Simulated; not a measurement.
# A GaN/AlN heterostructure: alignment and tunnelling, part 2 of 5

Is the second crystal in GaN/AlN a barrier for electrons, for holes, or both? The lead is GaN wurtzite(0001) and the layer set into it AlN wurtzite(0001), on a common net of side 3.22 Å (+0.0 % and +2.9 % against typed lattice constants near PBE's). Layer spacings come from each crystal relaxed along the normal on that net, and the joins take bond lengths estimated from both crystals. The first steps treat the bulk crystals alone. LDA has lattice constants of its own, so the true strain differs.

LDA DFT, plane waves, PAW files (the session's first sound run).

So far. Step 3 (The bulk crystal and its band edges, strain 0, crystal …): The searched edges give 1.88 eV, as on the mesh.

**4. Relaxing along the normal, strain 0.0288, crystal AlN wurtzite(0001)**

System of this step: AlN. The structure is hexagonal, space group P6_3mc (No. 186). Conventional cell: a = 3.220 Å, b = 3.220 Å, c = 4.919 Å, α = 90.00°, β = 90.00°, γ = 120.00°. Nearest to Al lie 4 N at 1.88 to 1.95 Å. Nearest to N lie 4 Al at 1.88 to 1.95 Å. Farther neighbours and most contacts between anions are not listed.

The crystal is held to the common net and relaxed along the normal.

The input, input.yaml:

```yaml
crystal:
  lattice:
    - [3.22, 0.0, 0.0]
    - [-1.61, 2.7886018002, 0.0]
    - [0.0, 0.0, 4.9189584665]
  atoms:
    - { symbol: Al, position: [0.3333333333, 0.6666666667, 0.0] }
    - { symbol: "N", position: [0.3333333333, 0.6666666667, 0.382] }
    - { symbol: Al, position: [0.6666666667, 0.3333333333, 0.5] }
    - { symbol: "N", position: [0.6666666667, 0.3333333333, 0.882] }
kpoints:
  mp_grid: { grid: [8, 8, 6] }
scf:
  occupations: { method: fixed }
  max_iter: 120
hamiltonian:
  xc: lda
output: {}
relax:
  f_tol: 0.01
  max_steps: 40
  cell: { fix: [a, b, angles] }
```

Started as:

```
> dft run input.yaml --threads 4 --pin off --max-ram 16384MiB --backend cpu --events-out ev --progress --plain --runs-dir out
```

Numbers of over 12 decimals in the logs are rounded to 6 here.

What it wrote:

```text
[...]
Crystal: 4 atoms, lattice volume = 44.169 Å³
Basis set: ecut = 420 eV, 881 PW (Γ)
Bands: 12, of which v1, the nominal top of the filled ones, is band 8 counted from 1 (7 counted from 0)
Symmetry: 12 space group operations
[...]
k-points: 40 of 384 (time reversal used)
[...]
SCF iter   1: F=—  HF=-1779.495422 eV  |F-HF|=—  |Δ(HF+E_count)|=         —  Δρ=9.04e-3  dr2=4.27e-2  ethr=1.77e-3  ⟨swp⟩=5.0  Hψ=2665  notcnv=0  defer=69
[...]
SCF iter   6: F=-1779.482583 eV  HF=-1779.482583 eV  |F-HF|=8.19e-12  |Δ(HF+E_count)|=   1.95e-9  Δρ=5.00e-7  dr2=4.98e-11  ethr=6.18e-11  ⟨swp⟩=1.9  Hψ=1440  notcnv=0
SCF 1 converged in 6 iterations: F = -1779.482583 eV  dr2 = 4.98e-11
[...]
relax step   1: F+E_penalty+E_count = -1779.48258263 eV  Δ(F+E_penalty+E_count) = +0.000e0 eV  max|allowed force component| = 4.291e-1 eV/Å  Δτ_max = 0.0000 Å  P = -14.042 GPa  Ω = 44.169 Å³  fix = [a, b, alpha, beta, gamma]  reactions: a -19.568, b -19.568 GPa  (6 SCF iters, dr2 threshold 1.00e-7 eV, accepted)
Crystal: 4 atoms, lattice volume = 43.610 Å³
Basis set: ecut = 420 eV, 869 PW (Γ)
[...]
SCF iter   5: F=-1779.507568 eV  HF=-1779.507568 eV  |F-HF|=3.52e-9  |Δ(HF+E_count)|=   1.53e-7  Δρ=9.24e-6  dr2=1.32e-8  ethr=2.50e-9  ⟨swp⟩=4.0  Hψ=1486  notcnv=0
SCF 2 converged in 5 iterations: F = -1779.507568 eV  dr2 = 1.32e-8
relax step   2: F+E_penalty+E_count = -1779.50756788 eV  Δ(F+E_penalty+E_count) = -2.499e-2 eV  max|allowed force component| = 3.279e-1 eV/Å  Δτ_max = 0.0117 Å  P = -12.314 GPa  Ω = 43.610 Å³  energy of the carried Pulay correction = +2.164e-3 eV  fix = [a, b, alpha, beta, gamma]  reactions: a -18.425, b -18.425 GPa  (5 SCF iters, dr2 threshold 4.00e-7 eV, accepted)
Crystal: 4 atoms, lattice volume = 43.228 Å³
[...]
SCF iter   5: F=-1779.522640 eV  HF=-1779.522640 eV  |F-HF|=4.87e-9  |Δ(HF+E_count)|=   3.67e-7  Δρ=1.05e-5  dr2=1.20e-8  ethr=2.50e-9  ⟨swp⟩=4.0  Hψ=1560  notcnv=0
SCF 3 converged in 5 iterations: F = -1779.522640 eV  dr2 = 1.20e-8
relax step   3: F+E_penalty+E_count = -1779.52264007 eV  Δ(F+E_penalty+E_count) = -1.507e-2 eV  max|allowed force component| = 6.292e-3 eV/Å  Δτ_max = 0.0203 Å  P = -11.592 GPa  Ω = 43.228 Å³  energy of the carried Pulay correction = +3.662e-3 eV  fix = [a, b, alpha, beta, gamma]  reactions: a -16.926, b -16.926 GPa  (5 SCF iters, dr2 threshold 4.00e-7 eV, accepted)
[...]
relax step   4: F+E_penalty+E_count = -1779.52374383 eV  Δ(F+E_penalty+E_count) = -1.104e-3 eV  max|allowed force component| = 1.386e-2 eV/Å  Δτ_max = 0.0020 Å  P = -10.945 GPa  Ω = 43.045 Å³  energy of the carried Pulay correction = +4.383e-3 eV  fix = [a, b, alpha, beta, gamma]  reactions: a -16.571, b -16.571 GPa  (4 SCF iters, dr2 threshold 4.00e-7 eV, accepted)
[...]
relax step   5: F+E_penalty+E_count = -1779.52365764 eV  Δ(F+E_penalty+E_count) = +8.619e-5 eV  max|allowed force component| = 1.224e-3 eV/Å  Δτ_max = 0.0001 Å  P = -11.067 GPa  Ω = 43.075 Å³  energy of the carried Pulay correction = +4.264e-3 eV  fix = [a, b, alpha, beta, gamma]  reactions: a -16.606, b -16.606 GPa  (3 SCF iters, dr2 threshold 2.33e-7 eV, accepted)
[...]
relax step   6: F+E_penalty+E_count = -1779.52022149 eV  Δ(F+E_penalty+E_count) = +3.436e-3 eV  max|allowed force component| = 1.029e-3 eV/Å  Δτ_max = 0.0000 Å  P = -11.206 GPa  Ω = 43.075 Å³  fix = [a, b, alpha, beta, gamma]  reactions: a -16.691, b -16.691 GPa  stress off target by 2.37e-1 GPa on what of the cell is left free  SCF on the basis re-selected at this cell (its energy is not comparable with the rows above)  (5 SCF iters)
[...]
relax step   7: F+E_penalty+E_count = -1779.52043100 eV  Δ(F+E_penalty+E_count) = -2.095e-4 eV  max|allowed force component| = 2.023e-4 eV/Å  Δτ_max = 0.0008 Å  P = -11.060 GPa  Ω = 43.031 Å³  energy of the carried Pulay correction = +1.751e-4 eV  fix = [a, b, alpha, beta, gamma]  reactions: a -16.591, b -16.591 GPa  (4 SCF iters, dr2 threshold 1.40e-7 eV, accepted)
[...]
SCF iter   4: F=-1779.520235 eV  HF=-1779.520235 eV  |F-HF|=2.05e-12  |Δ(HF+E_count)|=  3.82e-10  Δρ=2.08e-7  dr2=4.03e-12  ethr=1.00e-12  ⟨swp⟩=3.0  Hψ=2000  notcnv=0
SCF 8 converged in 4 iterations: F = -1779.520235 eV  dr2 = 4.03e-12
relax step   8: F+E_penalty+E_count = -1779.52023458 eV  Δ(F+E_penalty+E_count) = +1.964e-4 eV  max|allowed force component| = 1.713e-4 eV/Å  Δτ_max = 0.0000 Å  P = -11.064 GPa  Ω = 43.031 Å³  fix = [a, b, alpha, beta, gamma]  reactions: a -16.592, b -16.592 GPa  stress off target by 9.69e-3 GPa on what of the cell is left free  SCF on the basis re-selected at this cell (its energy is not comparable with the rows above)  (4 SCF iters)
[...]
SCF converged after 4 iterations
Free energy (F): -1779.520235 eV
[...]
Internal energy: -1779.520235 eV  (E = F + TS)
E sigma→0 (E₀):  -1779.520235 eV
Fermi energy:    6.956325 eV
[...]
--- Forces (eV/Å), atoms counted from 1 ---
  atom   1  Al    -0.00000000    -0.00000000    -0.00017017
  atom   2  N     -0.00000000     0.00000000     0.00017237
  atom   3  Al    -0.00000000     0.00000000    -0.00017017
  atom   4  N      0.00000000    -0.00000000     0.00017237
  max |Σ_I F_I| component: 4.39e-6 eV/Å
--- Stress (GPa, compression-positive) ---
      -16.591706       0.000000       0.000000
        0.000000     -16.591706       0.000000
        0.000000       0.000000      -0.009686
  P = ⅓ Tr σ = -11.0644 GPa (-110.644 kbar)
--- Relaxed structure (6 steps of the walk, 6 accepted, 2 SCFs on fresh bases) ---
[...]
cell:  # Å, volume = 43.0310 Å³
    - [3.220000, 0, 0.0]
    - [-1.610000, 2.788602, 0.0]
    - [0.0, 0.0, 4.792247]
  atoms:
    - { symbol: Al, position: [0.333333, 0.666667, -0.00708049] }
    - { symbol: N, position: [0.333333, 0.666667, 0.389080] }
    - { symbol: Al, position: [0.666667, 0.333333, 0.492920] }
    - { symbol: N, position: [0.666667, 0.333333, 0.889080] }
```

Wall time 3.5 s (4 threads of Arm Neoverse V2, shared host); peak memory 0.31 GiB; 10 s of CPU time.

Step by step:

| step | energy less that of the first step (eV) | largest force component (eV/Å) | pressure (GPa) | volume (Å³) |
| --- | --- | --- | --- | --- |
| 1 | 0.0000 | 0.4291 | -14.04 | 44.17 |
| 2 | -0.0250 | 0.3279 | -12.31 | 43.61 |
| 3 | -0.0401 | 0.0063 | -11.59 | 43.23 |
| 4 | -0.0412 | 0.0139 | -10.95 | 43.05 |
| 5 | -0.0411 | 0.0012 | -11.07 | 43.08 |
| 6* | -0.0376 | 0.0010 | -11.21 | 43.08 |
| 7 | -0.0378 | 0.0002 | -11.06 | 43.03 |
| 8* | -0.0377 | 0.0002 | -11.06 | 43.03 |

Relaxation steps marked * repeat the geometry before them on a plane-wave basis chosen anew for their cell, so energy and pressure can jump there.

The run keeps the 12 symmetry operations that it works with, so distortions that break them were not tested.

| conventional cell, symmetrised | before | after | change |
| --- | --- | --- | --- |
| a (Å) | 3.220 | 3.220 | +0.0 % |
| b (Å) | 3.220 | 3.220 | +0.0 % |
| c (Å) | 4.919 | 4.792 | -2.6 % |
| volume (Å³/atom) | 11.04 | 10.76 | -2.6 % |

The atoms that moved most (Å, as changes of fractional coordinates times the final cell):

| atom | dx | dy | dz | length |
| --- | --- | --- | --- | --- |
| Al1 | 0.000 | 0.000 | -0.034 | 0.034 |
| N4 | 0.000 | 0.000 | 0.034 | 0.034 |
| N2 | 0.000 | 0.000 | 0.034 | 0.034 |
| Al3 | 0.000 | 0.000 | -0.034 | 0.034 |

Final coordinates:

```xyz
4
Lattice="3.2200 0.0000 0.0000 -1.6100 2.7886 0.0000 0.0000 0.0000 4.7922" Properties=species:S:1:pos:R:3 pbc="T T T"
Al    0.0000    1.8591   -0.0339
N     0.0000    1.8591    1.8646
Al    1.6100    0.9295    2.3622
N     1.6100    0.9295    4.2607
```

Numbers from this step:

```yaml
free_energy: -1779.5202 eV
fermi_energy: 6.956 eV
pressure: -11.06 GPa
```

The relaxation ends with a largest force component of 1.7e-4 eV/Å.

**5. The bulk crystal and its band edges, strain 0.0288, crystal AlN wurtzite(0001)**

The band edges of the next crystal.

The input, input.yaml:

```yaml
crystal:
  lattice:
    - [3.22, 0.0, 0.0]
    - [-1.61, 2.7886018002, 0.0]
    - [0.0, 0.0, 4.7922472297]
  atoms:
    - { symbol: Al, position: [0.3333333333, 0.6666666667, -0.0070804874] }
    - { symbol: "N", position: [0.3333333333, 0.6666666667, 0.3890804874] }
    - { symbol: Al, position: [0.6666666667, 0.3333333333, 0.4929195126] }
    - { symbol: "N", position: [0.6666666667, 0.3333333333, 0.8890804874] }
kpoints:
  mp_grid: { grid: [12, 12, 6] }
  band_path: { path: [VBM, CBM], npoints: 24 }
scf:
  occupations: { method: fixed }
  max_iter: 120
hamiltonian:
  xc: lda
output:
  eigenvalues: true
checkpoint:
  write: AlN.run
  compress: false
  write_wavefunctions: false
```

What it wrote:

```text
[...]
Crystal: 4 atoms, lattice volume = 43.031 Å³
Basis set: ecut = 420 eV, 869 PW (Γ)
Bands: 12, of which v1, the nominal top of the filled ones, is band 8 counted from 1 (7 counted from 0)
Symmetry: 12 space group operations
[...]
k-points: 76 of 864 (time reversal used)
[...]
SCF iter   1: F=—  HF=-1779.532475 eV  |F-HF|=—  |Δ(HF+E_count)|=         —  Δρ=8.95e-3  dr2=4.01e-2  ethr=1.77e-3  ⟨swp⟩=5.1  Hψ=5091  notcnv=0  defer=130
[...]
SCF iter   6: F=-1779.520266 eV  HF=-1779.520266 eV  |F-HF|=2.50e-12  |Δ(HF+E_count)|=   1.95e-9  Δρ=4.71e-7  dr2=3.95e-11  ethr=4.77e-11  ⟨swp⟩=2.8  Hψ=4436  notcnv=0
SCF 1 converged in 6 iterations: F = -1779.520266 eV  dr2 = 3.95e-11
[...]
SCF converged after 6 iterations
Free energy (F): -1779.520266 eV
[...]
Internal energy: -1779.520266 eV  (E = F + TS)
E sigma→0 (E₀):  -1779.520266 eV
Fermi energy:    6.956285 eV
[...]
--- Band table (eV; the first three rows and the last of 76) ---
  k-point 0: bands = [... 4 lower, 5.3532, 6.2261, 6.2261, 6.9563, 10.5064, 12.2317, 16.6375, 16.6375]
  k-point 1: bands = [... 4 lower, 5.4080, 6.1645, 6.1645, 6.3450, 10.9967, 12.3568, 16.5921, 16.5921]
  k-point 2: bands = [... 4 lower, 5.5596, 5.5596, 5.9968, 5.9968, 11.8844, 12.5984, 16.6352, 16.6352]
  k-point 75: bands = [... 4 lower, 2.7835, 2.7835, 6.1056, 6.1056, 14.0543, 14.0543, 14.3651, 14.3651]
```

Run time: 1.5 s. Hardware: 4 threads; peak memory 0.33 GiB.

Numbers from this step:

* free energy: -1779.5203 eV
* gap on the k-mesh: 3.550 eV
* gap on path: 3.550 eV, by band count; negative where bands overlap

Levels at VBM (eV): -6.05, -1.60, -1.60, -0.73, -0.73, 0.00, 3.55, 5.28.

The searched edges give 3.55 eV, as on the mesh.

**6. Transmission through the layer, stack GaN 16 / AlN 4, barrier thickness 4.81 Å**

This step: LDA DFT, plane waves, PAW files; ballistic transmission by layer matching, the first crystal as both leads.

System of this step: GaN (16) / AlN (4). The cell holds 20 atoms: 10 N, 8 Ga and 2 Al. Its edges and angles: a = 3.220 Å, b = 3.220 Å, c = 25.129 Å, α = 90.0°, β = 90.0°, γ = 120.0°. Regions: 0: GaN, 16 atoms (8 N and 8 Ga); 1: AlN, 4 atoms (2 N and 2 Al). The structure's axis is c.

The layer is set into the first crystal, whose middle serves as both leads. T(E) is solved over a window about the lead's gap, at the wavevectors (0, 0).

The input, input.yaml:

```yaml
crystal:
  lattice:
    - [3.22, 0.0, 0.0]
    - [-1.61, 2.7886018002, 0.0]
    - [0.0, 0.0, 25.1287886949]
  atoms:
    - { symbol: "N", position: [0.3333333333, 0.6666666667, 0.0] }
    - { symbol: Ga, position: [0.6666666667, 0.3333333333, 0.0239360778] }
    - { symbol: "N", position: [0.6666666667, 0.3333333333, 0.1011615687] }
    - { symbol: Ga, position: [0.3333333333, 0.6666666667, 0.1250976465] }
    - { symbol: "N", position: [0.3333333333, 0.6666666667, 0.2023231373] }
    - { symbol: Ga, position: [0.6666666667, 0.3333333333, 0.2262592151] }
    - { symbol: "N", position: [0.6666666667, 0.3333333333, 0.303484706] }
    - { symbol: Ga, position: [0.3333333333, 0.6666666667, 0.3274207838] }
    - { symbol: "N", position: [0.3333333333, 0.6666666667, 0.4046462747] }
    - { symbol: Ga, position: [0.6666666667, 0.3333333333, 0.4285823525] }
    - { symbol: "N", position: [0.6666666667, 0.3333333333, 0.5058078433] }
    - { symbol: Ga, position: [0.3333333333, 0.6666666667, 0.5297439211] }
    - { symbol: "N", position: [0.3333333333, 0.6666666667, 0.606969412] }
    - { symbol: Ga, position: [0.6666666667, 0.3333333333, 0.6309054898] }
    - { symbol: "N", position: [0.6666666667, 0.3333333333, 0.7081309807] }
    - { symbol: Ga, position: [0.3333333333, 0.6666666667, 0.7320670585] }
    - { symbol: "N", position: [0.3333333333, 0.6666666667, 0.8086542037] }
    - { symbol: Al, position: [0.6666666667, 0.3333333333, 0.8284570794] }
    - { symbol: "N", position: [0.6666666667, 0.3333333333, 0.904007929] }
    - { symbol: Al, position: [0.3333333333, 0.6666666667, 0.9238108048] }
kpoints:
  mp_grid: { grid: [12, 12, 1] }
scf:
  occupations: { method: fixed }
  max_iter: 120
hamiltonian:
  xc: lda
output:
  eigenvalues: true
  transmission:
    leads: [[6, 10]]
    kpoints: [[0.0, 0.0]]
    e_range: [-1.5, 3.9]
    de: 0.07
  write_potential: true
  write_density: true
  volumetric_format: npy
```

What it wrote:

```text
[...]
Crystal: 20 atoms, lattice volume = 225.639 Å³
Basis set: ecut = 420 eV, 4475 PW (Γ)
Bands: 100, of which v1, the nominal top of the filled ones, is band 80 counted from 1 (79 counted from 0)
Symmetry: 6 space group operations
[...]
k-points: 19 of 144 (time reversal used)
[...]
SCF iter   1: F=—  HF=-34436.089297 eV  |F-HF|=—  |Δ(HF+E_count)|=         —  Δρ=1.27e-2  dr2=3.86e-1  ethr=1.77e-3  ⟨swp⟩=4.7  Hψ=5952  notcnv=0  defer=325
[...]
SCF iter   8: F=-34435.975046 eV  HF=-34435.975046 eV  |F-HF|=8.01e-9  |Δ(HF+E_count)|=   1.24e-7  Δρ=3.45e-6  dr2=3.04e-8  ethr=6.25e-11  ⟨swp⟩=12.1  Hψ=8769  notcnv=0
SCF 1 converged in 8 iterations: F = -34435.975046 eV  dr2 = 3.04e-8
[...]
transmission: 7 of 34 steps passed
transmission: 15 of 34 steps passed
[...]
transmission: 34 of 34 steps passed
SCF converged after 8 iterations
Free energy (F): -34435.975046 eV
[...]
Internal energy: -34435.975046 eV  (E = F + TS)
E sigma→0 (E₀):  -34435.975046 eV
Fermi energy:    9.157809 eV
[...]
--- Band table (eV; the first three rows and the last of 19) ---
  k-point 0: bands = [... 76 lower, 8.8640, 9.0284, 9.1578, 9.1578, 10.9611, 11.7617, 12.0773, 12.5011, ... 16 higher]
  k-point 1: bands = [... 76 lower, 8.7830, 8.8282, 9.0088, 9.0876, 11.4585, 12.1106, 12.4348, 12.9108, ... 16 higher]
  k-point 2: bands = [... 76 lower, 8.5137, 8.5649, 8.8375, 8.8916, 12.2963, 12.7694, 13.1087, 13.6068, ... 16 higher]
  k-point 18: bands = [... 76 lower, 7.3428, 7.3666, 7.7877, 7.8027, 13.9267, 14.4956, 14.6923, 15.1458, ... 16 higher]
--- Transmission ---
  basis      : 85 plane waves across, 34 finite elements along
  points     : 1, as listed
  energies   : 78 from -1.500000 to 3.890000 eV about the Fermi level, 0.070000 eV apart; the leads are filled to 0.901666 eV, and channels, transmission and decay are at 0.880000 eV
  crystal 0  : N2Ga2, at the sites [6, 10], period 5.0841 Å, over 20.34 Å; its Hamiltonian steps by up to 301.1 meV: too much for a lead, lay more layers or, if its atoms are ordered, name the step of that order
    offset         : up to 0.0000 Å between an atom of the period and one for which it stands
    channels       : 0.000000e0 a spin
    conductance    : none, the energies end too early or step too widely for 300 K: set another output.transmission.e_range or a lower de, or, where they end at an eighth of basis.ecutwfc, a higher one
    slowest decay  : 0.1395 /Å at (0.0000, 0.0000)
  junction   : crystal 0 to crystal 0, 11.44 to 31.48 Å
    transmission   : 0.000000e0 a spin
[...]
```

It took 14 s on 4 threads; peak memory 0.89 GiB; 53 s of CPU time.

The run converged, but its result is set aside: the leads' potential steps by 301 meV from one period to the next, far too much for a lead.

[end of part 2 of 5]

[Logs are printed without paths, hosts, clocks, repeated set-up lines and the standing remarks that a program may print on its own settings, such as how far it seeks lower states.]

[Hosts, paths, dates, database ids (printed as entryN), source tags and the programs' standing remarks are cut or masked in the printed files.]
